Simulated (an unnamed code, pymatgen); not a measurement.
# From a powder pattern to the unit cell

The list is the powder pattern of one crystalline phase, taken with Fe Kα (mean) X-rays, λ = 1.93735 Å. Its formula is NiMnLi0.5K0.5. Its calculated density is 6.05 g/cm³.

Simulated with pymatgen: kinematic powder X-ray diffraction, neutral independent atoms without anomalous dispersion, Lorentz-polarisation factor of an unpolarised beam without monochromator; no thermal factor. Listed are lines of intensity 1 or more between 0° and 80°.

```csv
2θ (°),I
31.714,30.8
44.052,3.0
55.292,100.0
56.492,85.1
66.251,3.9
74.291,3.8
```

Q: What are the crystal system, the lattice parameters and the possible space groups?

The lines index on hexagonal axes, where 1/d² = 4(h² + hk + k²)/(3a²) + l²/c². Least squares over the listed lines gives 4/(3a²) = 0.079565 and 1/c² = 0.149889 Å⁻².

```
2θ (°)  1/d² obs  hkl  1/d² calc
31.714   0.07957  100    0.07957
44.052   0.14989  001    0.14989
55.292   0.22945  101    0.22945
56.492   0.23869  110    0.23870
66.251   0.31826  200    0.31826
74.291   0.38859  111    0.38858
```

Cell: a = 4.0936 Å, c = 2.5829 Å; volume 37.5 Å³.

In the true structure no condition holds for general hkl: the lattice is primitive. The space group sets no further condition on zones or rows. Absences alone leave P3, P-3, P312, P321, P3m1, P31m, P-31m, P-3m1, P6, P-6, P6/m, P622, P6mm, P-6m2, P-62m and P6/mmm; intensities must choose among them.

Z = ρV/(1.6605 M) = 6.05 × 37.5/(1.6605 × 136.65) = 1.00, so Z = 1.

The structure behind the pattern is NiMnLi0.5K0.5 in P-6m2 (no. 187):

| site | atom | x | y | z | occupancy |
| --- | --- | --- | --- | --- | --- |
| 1e | Ni | 2/3 | 1/3 | 0 | 1 |
| 1d | Mn | 1/3 | 2/3 | 1/2 | 1 |
| 1a | Li/K | 0 | 0 | 0 | 0.5/0.5 |

A made-up structure: cell and coordinates come from a PBE relaxation of a made-up starting structure. For this simulation it was changed by hand, without relaxation: K replaces 0.5 of the Li.

What the underlying runs cost (LiMnNi), all on 4 threads of Arm Neoverse V2, shared host:

| program | run | level | atoms | k-mesh | cutoff | wall time |
| --- | --- | --- | --- | --- | --- | --- |
| pymatgen | X-ray powder pattern | – | – | – | – | 1 s |
| unnamed code | cell relaxation | PBE, spin-polarised | 3 | 8×8×10 | 420 eV | 24 s |

[Logs are printed without paths, hosts, clocks, repeated set-up lines and the standing remarks that a program may print on its own settings, such as how far it seeks lower states.]

[A formula made up here can match a known compound.]
